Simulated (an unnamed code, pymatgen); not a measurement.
**Simulating diffraction from ZrZn3Fe2**

Aim: the powder lines of ZrZn3Fe2, from the structure by a short script. The structure is made up (other elements in a known structure type) and was relaxed with DFT (PBEsol) in that symmetry; it need not be stable.

Library: pymatgen 2026.9.24; kinematic powder neutron diffraction, constant wavelength, bound coherent scattering lengths of natural elements, Lorentz factor 1/(sin² θ cos θ), nuclear scattering alone.

## Run 1: neutrons of λ = 1.1545 Å

Contents of run.py:

```python
from pymatgen.analysis.diffraction.neutron import NDCalculator
from pymatgen.core import Lattice, Structure

s = Structure.from_spacegroup(
    "P6/mmm", Lattice.hexagonal(4.84823, 4.17965),
    ["Zr", "Zn", "Fe"],
    [[0, 0, 0],
     [0, 0.5, 0.5],
     [2/3, 1/3, 0]], tol=1e-3)
print(s.composition.formula, "|", len(s), "sites | density %.3f g/cm^3" % s.density)
calc = NDCalculator(wavelength=1.1545)
pat = calc.get_pattern(s, two_theta_range=(1, 75))
from math import pi
print("  2theta        Q        d        I  hkl")
for tt, d, i, hkls in zip(pat.x, pat.d_hkls, pat.y, pat.hkls):
    if i >= 1:
        print(f"{tt:8.3f} {2 * pi / d:8.4f} {d:8.4f} {i:8.2f}  " + " ".join("(" + " ".join(map(str, h["hkl"])) + ")x%d" % h["multiplicity"] for h in hkls))
```

```console
$ python run.py
```

```text
Zr1 Zn3 Fe2 | 6 sites | density 7.790 g/cm^3
  2theta        Q        d        I  hkl
  15.804   1.4965   4.1987    12.27  (1 0 -1 0)x6
  15.877   1.5033   4.1796     5.19  (0 0 0 1)x2
  22.475   2.1211   2.9622     2.23  (1 0 -1 1)x12
  27.552   2.5920   2.4241    27.27  (2 -1 -1 0)x6
  31.920   2.9929   2.0993    10.82  (2 0 -2 0)x6
  31.957   2.9963   2.0970   100.00  (2 -1 -1 1)x12
  32.069   3.0066   2.0898    30.53  (0 0 0 2)x2
  35.842   3.3492   1.8760    29.99  (2 0 -2 1)x12
  35.943   3.3584   1.8709     5.07  (1 0 -1 2)x12
  42.661   3.9593   1.5870     3.73  (3 -1 -2 0)x12
  42.778   3.9696   1.5828    24.25  (2 -1 -1 2)x12
  45.795   4.2351   1.4836     1.19  (3 -1 -2 1)x24
  45.878   4.2423   1.4811    11.25  (2 0 -2 2)x12
  48.718   4.4894   1.3996     9.69  (3 0 -3 0)x6
  51.565   4.7344   1.3271    42.76  (3 0 -3 1)x12
  54.354   4.9714   1.2639     4.95  (3 -1 -2 2)x24
  56.882   5.1839   1.2121    33.68  (4 -2 -2 0)x6
  57.095   5.2016   1.2079    36.32  (2 -1 -1 3)x12
  59.432   5.3956   1.1645     2.15  (4 -1 -3 0)x12
  59.455   5.3975   1.1641     2.76  (4 -2 -2 1)x12
  59.524   5.4031   1.1629    14.04  (3 0 -3 2)x12
  59.639   5.4126   1.1608    12.59  (2 0 -2 3)x12
  66.725   5.9859   1.0497     3.11  (4 0 -4 0)x6
  66.811   5.9927   1.0485    53.09  (4 -2 -2 2)x12
  67.069   6.0131   1.0449     8.80  (0 0 0 4)x2
  69.084   6.1717   1.0181    10.20  (4 0 -4 1)x12
  69.148   6.1767   1.0172     3.46  (4 -1 -3 2)x24
  69.401   6.1965   1.0140     1.72  (1 0 -1 4)x12
  71.553   6.3634   0.9874    26.27  (3 0 -3 3)x12
  73.636   6.5229   0.9632     1.60  (5 -2 -3 0)x12
  73.966   6.5480   0.9596    10.39  (2 -1 -1 4)x12
```

Run time: 1.5 s on 4 threads of Arm Neoverse V1, on a shared host, peak memory 0.18 GiB.

31 lines are printed; the strongest is 111 at 31.96° (d = 2.097 Å).

**Reading.** The cell of run 1 is hexagonal, P6/mmm. In the true structure no condition holds for general hkl: the lattice is primitive. The space group sets no further condition on zones or rows. Absences alone leave P3, P-3, P312, P321, P3m1, P31m, P-31m, P-3m1, P6, P-6, P6/m, P622, P6mm, P-6m2, P-62m and P6/mmm; intensities must choose among them. pymatgen writes hexagonal indices with four numbers and prints one member of each family of equal d, which need not be the member that the centring allows; its multiplicities count absent members too.

[Logs are printed without paths, hosts, clocks, repeated set-up lines and the standing remarks that a program may print on its own settings, such as how far it seeks lower states.]

[A formula made up here can match a known compound.]
